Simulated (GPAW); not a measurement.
## Local fields in the sheet polarisability of AsP (buckled honeycomb monolayer)

Aim: the sheet polarisability of AsP (buckled honeycomb monolayer), with and without local fields.

Calculated with GPAW 26.7.0; PBE and many-body steps on it, plane waves.

## 1. Starting point

The cell holds 2 atoms: 1 P and 1 As. Cell: a = 3.460 Å, b = 3.460 Å, c = 12.200 Å, α = 90.0°, β = 90.0°, γ = 120.0°. Vacuum lies along c.

Coordinates:

```xyz
2
Lattice="3.4604 0.0000 0.0000 -1.7302 2.9968 0.0000 0.0000 0.0000 12.2000" Properties=species:S:1:pos:R:3
P     0.0000    1.9979    5.4381
As    1.7302    0.9989    6.7619
```

The structure was relaxed with PBE. The runs that relaxed it are not among those shown.

## 2. Empty states on the mesh, 21×21×1 mesh, 168 bands

This step: GPAW 26.7.0; DFT, PBE, plane waves, PAW.

The sums over transitions need many empty states on a uniform mesh; this step solves for them.

File run.py:

```python
import json
import numpy as np
from gpaw.mpi import world
from gpaw import GPAW

calc = GPAW('gs.gpw').fixed_density(kpts={'size': (21, 21, 1), 'gamma': True},
    nbands=196,
    convergence={'bands': 168},
    txt='nscf.txt')
calc.write('full.gpw', mode='all')
res = {}
kpts = calc.get_ibz_k_points()
res['kpts'] = kpts
res['eigenvalues'] = [calc.get_eigenvalues(kpt=k) for k in range(len(kpts))]
res['n_electrons'] = calc.get_number_of_electrons()

if world.rank == 0:
    with open('result.json', 'w') as f:
        json.dump(res, f, default=lambda x: x.tolist())
```

Command:

```sh
$ mpirun -n 4 gpaw python run.py
```

Numbers of over 12 decimals in the logs are rounded to 6 here.

What it wrote:

```text
Diagonalizing LCAO Hamiltonian
Converting LCAO to pw mode
convergence criteria:
- Maximum integral of absolute [eigenst]ate change: 4e-08 eV^2 / valence electron
maximum number of iterations: 100

SCF iterations
|iter     |     time |      energy | eigst |  dens |
|iter:   1|  |             | +4.68 |       |
|iter:   2|  |             | +3.50 |       |
|iter:   3|  |             | +2.38 |       |
[...]
|iter:  14|  |             | -6.99 |       |
|iter:  15|  |             | -7.33 |       |
|iter:  16|  |             | -7.68c|       |
SCF steps: 16
  __  _  _
 | _ |_)|_||  |
 |__||  | ||/\| - 26.7.0

Input parameters:
  mode=PW(ecut=450.000000),
  convergence={'bands': 168},
  gpts=array([18, 18, 60]),
  kpts=MonkhorstPack(size=(21, 21, 1), gamma=True),
  maxiter=100,
  nbands=196,
  occupations=Occupations(name='fermi-dirac', width=0.001, fixmagmom=False),
  parallel={},
  xc=XC(name='PBE')
# Writing to full.gpw (mode='all')
  [... matrices ...]

timing:  # [seconds]
  Total: 0.587  # ━━━━━━━━━━━━━━━━━━━━━━━━━━━━━━━━━━━━━━━━━━━━━━━━━━━━━━━━━━━
```

Elapsed: 3.7 min, on 4 MPI ranks of Arm Neoverse V1, shared host; peak memory 1.2 GiB; 15 min of CPU time.

This step gave:

- gap: 1.838 eV
- k of the valence top: 0, 0, 0
- k of the conduction bottom: 0.3333, 0, 0
- least direct gap: 2.136 eV
- k points computed: 48
- lowest point of the top converged band, above the valence top: 66.9763 eV

On this mesh the gap is 1.838 eV.

## 3. RPA response

The response function is computed on a frequency grid, with local fields up to the given cutoff.

This step: linear response, RPA, on PBE, plane waves, PAW.

File run.py:

```python
import json
import numpy as np
from gpaw.mpi import world
from gpaw.response.df import DielectricFunction

df = DielectricFunction('full.gpw',
    ecut=50,
    nbands=168,
    eta=0.2,
    frequencies={'type': 'nonlinear', 'domega0': 0.05, 'omega2': 10.0},
    intraband=False,
    truncation='2D',
    txt='df.txt')
res = {'optical': {}, 'eels': []}
for d in 'x':
    y0, y = df.get_polarizability(direction=d, xc='RPA', filename=None)
    res['optical'][d] = [y0.real, y0.imag, y.real, y.imag]
res['w'] = df.get_frequencies()
for q_c in [[0.0476190476, 0, 0], [0.2380952381, 0, 0], [0.4761904762, 0, 0], [0.7619047619, 0, 0], [1.2380952381, 0, 0]]:
    res['eels'].append(df.get_eels_spectrum(q_c=q_c, xc='RPA', filename=None))

if world.rank == 0:
    with open('result.json', 'w') as f:
        json.dump(res, f, default=lambda x: x.tolist())
```

Command:

```sh
$ mpirun -n 4 gpaw python run.py
```

What it wrote:

```text
Using integrator: PointIntegrator
NonLinearFrequencyDescriptor(from 0.000 to 83.949 eV, 376 points)
Nonperiodic BCs:  [False False  True]
Using integrator: PointIntegrator
NonLinearFrequencyDescriptor(from 0.000 to 83.949 eV, 376 points)
Nonperiodic BCs:  [False False  True]

Calculating chi0 body with:
    Ground state adapter containing:
    Number of spins: 1
    Number of kpoints: 441
    Number of irreducible kpoints: 48
    Number of completely occupied states: 5
    Number of partially occupied states: 5
    Occupied states memory: 1.483154296875 M / cpu

    Linear response parametrization:
    q_c: [0.0, 0.0, 0.0]
    Number of frequency points: 376
    Planewave cutoff: 50.0
    Number of bands: 168
    Number of planewaves: 81
    Broadening (eta): 0.2
    comm.size: 4
    kncomm.size: 4
    blockcomm.size: 1

    Memory estimate of potentially large arrays:
        chi0_wGG: 37.642456 M / cpu
Integrating chi0 body.

Symmetries of q_c:
    Direct symmetries (Uq -> q): 6
    Indirect symmetries (TUq -> q): 6
In total 12 allowed symmetries.

  [... matrices ...]
48 groups of equivalent kpoints. 89.115646% reduction.

Integral kind: spectral function

Calculating chi0 optical extensions with:
    Ground state adapter containing:
    Number of spins: 1
    Number of kpoints: 441
    Number of irreducible kpoints: 48
    Number of completely occupied states: 5
    Number of partially occupied states: 5
    Occupied states memory: 1.483154296875 M / cpu

    Linear response parametrization:
    Number of frequency points: 376
    Planewave cutoff: 50.0
    Number of bands: 168
    Number of planewaves: 81
    Broadening (eta): 0.2
Integrating chi0 head and wings.

Symmetries of q_c:
    Direct symmetries (Uq -> q): 6
    Indirect symmetries (TUq -> q): 6
In total 12 allowed symmetries.

  [... matrices ...]
48 groups of equivalent kpoints. 89.115646% reduction.

Integral kind: spectral function wings

Calculating chi0 body with:
    Ground state adapter containing:
    Number of spins: 1
    Number of kpoints: 441
    Number of irreducible kpoints: 48
    Number of completely occupied states: 5
    Number of partially occupied states: 5
    Occupied states memory: 1.483154296875 M / cpu

    Linear response parametrization:
    q_c: [0.0476190476, 0.0, 0.0]
    Number of frequency points: 376
    Planewave cutoff: 50.0
    Number of bands: 168
    Number of planewaves: 87
    Broadening (eta): 0.2
    comm.size: 4
    kncomm.size: 4
    blockcomm.size: 1

    Memory estimate of potentially large arrays:
        chi0_wGG: 43.425659 M / cpu
Integrating chi0 body.

Symmetries of q_c:
    Direct symmetries (Uq -> q): 2
    Indirect symmetries (TUq -> q): 0
In total 2 allowed symmetries.

  [... matrices ...]
231 groups of equivalent kpoints. 47.619048% reduction.

Integral kind: spectral function

[... 4 further calls ...]
```

It took 2.2 min on 4 MPI ranks; peak memory 1.7 GiB.

Numbers from this step:

```yaml
static_polarisability_of_the_sheet_a: 3.959
the_same_without_local_fields: 4.489
```

The static value is 3.96.

RPA, broadening 0.2 eV. Table of Im polarisability of the sheet by photon energy; read off at these points:

```
photon energy (eV)  xx, no local fields (Å)  xx, local fields (Å)
               0.0                        0                     0
               1.0                    0.164                 0.138
               2.0                     1.05                 0.843
               3.0                     5.24                  4.51
               3.6                     11.2                  9.06
               4.0                     8.86                  7.68
               5.0                     4.30                  3.91
               6.0                     3.00                  2.96
               7.0                     1.24                  1.53
               8.0                     1.11                  1.13
               9.0                    0.562                 0.557
              10.0                    0.594                 0.504
              11.0                    0.410                 0.387
              12.0                    0.339                 0.365
              13.0                    0.210                 0.226
              14.0                    0.158                 0.179
              15.0                    0.135                 0.144
              16.0                    0.123                 0.135
              17.0                    0.103                 0.128
              18.0                   0.0679                 0.142
              19.0                   0.0510                0.0910
              20.0                   0.0475                0.0817
              21.0                   0.0359                0.0658
              22.0                   0.0345                0.0591
              23.0                   0.0291                0.0490
              24.0                   0.0235                0.0407
              25.0                   0.0212                0.0350
              26.0                   0.0177                0.0291
              27.0                   0.0167                0.0272
              28.0                   0.0167                0.0266
              29.0                   0.0131                0.0222
              30.0                   0.0114                0.0185
              31.0                   0.0102                0.0163
              32.0                   0.0100                0.0162
              33.0                  0.00828                0.0141
              34.0                  0.00705                0.0118
              35.0                  0.00631                0.0109
              36.0                  0.00576               0.00912
              37.0                  0.00537               0.00830
              38.0                  0.00495               0.00725
              39.0                  0.00464               0.00685
```

## 4. RPA response, local-field cutoff (21×21×1 mesh, 168 bands, screening to 15 eV, broadening 0.2 eV)

Changes to run.py since step 3:

```diff
@@ -6,3 +6,3 @@
 df = DielectricFunction('full.gpw',
-    ecut=50,
+    ecut=15,
     nbands=168,
@@ -18,3 +18,3 @@
 res['w'] = df.get_frequencies()
-for q_c in [[0.0476190476, 0, 0], [0.2380952381, 0, 0], [0.4761904762, 0, 0], [0.7619047619, 0, 0], [1.2380952381, 0, 0]]:
+for q_c in [[0.4761904762, 0, 0]]:
     res['eels'].append(df.get_eels_spectrum(q_c=q_c, xc='RPA', filename=None))
```

Command:

```sh
$ mpirun -n 4 gpaw python run.py
```

What it wrote:

```text
Using integrator: PointIntegrator
NonLinearFrequencyDescriptor(from 0.000 to 83.949 eV, 376 points)
Nonperiodic BCs:  [False False  True]
Using integrator: PointIntegrator
NonLinearFrequencyDescriptor(from 0.000 to 83.949 eV, 376 points)
Nonperiodic BCs:  [False False  True]

Calculating chi0 body with:
    Ground state adapter containing:
    Number of spins: 1
    Number of kpoints: 441
    Number of irreducible kpoints: 48
    Number of completely occupied states: 5
    Number of partially occupied states: 5
    Occupied states memory: 1.483154296875 M / cpu

    Linear response parametrization:
    q_c: [0.0, 0.0, 0.0]
    Number of frequency points: 376
    Planewave cutoff: 15.0
    Number of bands: 168
    Number of planewaves: 7
    Broadening (eta): 0.2
    comm.size: 4
    kncomm.size: 4
    blockcomm.size: 1

    Memory estimate of potentially large arrays:
        chi0_wGG: 0.281128 M / cpu
Integrating chi0 body.

Symmetries of q_c:
    Direct symmetries (Uq -> q): 6
    Indirect symmetries (TUq -> q): 6
In total 12 allowed symmetries.

  [... matrices ...]
48 groups of equivalent kpoints. 89.115646% reduction.

Integral kind: spectral function

Calculating chi0 optical extensions with:
    Ground state adapter containing:
    Number of spins: 1
    Number of kpoints: 441
    Number of irreducible kpoints: 48
    Number of completely occupied states: 5
    Number of partially occupied states: 5
    Occupied states memory: 1.483154296875 M / cpu

    Linear response parametrization:
    Number of frequency points: 376
    Planewave cutoff: 15.0
    Number of bands: 168
    Number of planewaves: 7
    Broadening (eta): 0.2
Integrating chi0 head and wings.

Symmetries of q_c:
    Direct symmetries (Uq -> q): 6
    Indirect symmetries (TUq -> q): 6
In total 12 allowed symmetries.

  [... matrices ...]
48 groups of equivalent kpoints. 89.115646% reduction.

Integral kind: spectral function wings

Calculating chi0 body with:
    Ground state adapter containing:
    Number of spins: 1
    Number of kpoints: 441
    Number of irreducible kpoints: 48
    Number of completely occupied states: 5
    Number of partially occupied states: 5
    Occupied states memory: 1.483154296875 M / cpu

    Linear response parametrization:
    q_c: [0.4761904762, 0.0, 0.0]
    Number of frequency points: 376
    Planewave cutoff: 15.0
    Number of bands: 168
    Number of planewaves: 20
    Broadening (eta): 0.2
    comm.size: 4
    kncomm.size: 4
    blockcomm.size: 1

    Memory estimate of potentially large arrays:
        chi0_wGG: 2.294921875 M / cpu
Integrating chi0 body.

Symmetries of q_c:
    Direct symmetries (Uq -> q): 2
    Indirect symmetries (TUq -> q): 0
In total 2 allowed symmetries.

  [... matrices ...]
231 groups of equivalent kpoints. 47.619048% reduction.

Integral kind: spectral function
```

Elapsed: 33 s, on 4 MPI ranks; peak memory 1.2 GiB.

This step gave:

```yaml
static_polarisability_of_the_sheet_a: 4.489
the_same_without_local_fields: 4.489
```

The static value is 4.49.

(Continued in part 2 of 2.)

[Paths, hosts, dates, memory and timing lines, banners, echoed tables and standing remarks are left out of the program output.]

[Logs are printed without paths, hosts, clocks, repeated set-up lines and the standing remarks that a program may print on its own settings, such as how far it seeks lower states.]

[Runs of the session that timed out or met a known fault of the program may be left out.]

[Hosts, paths, dates, database ids (printed as entryN), source tags and the programs' standing remarks are cut or masked in the printed files.]
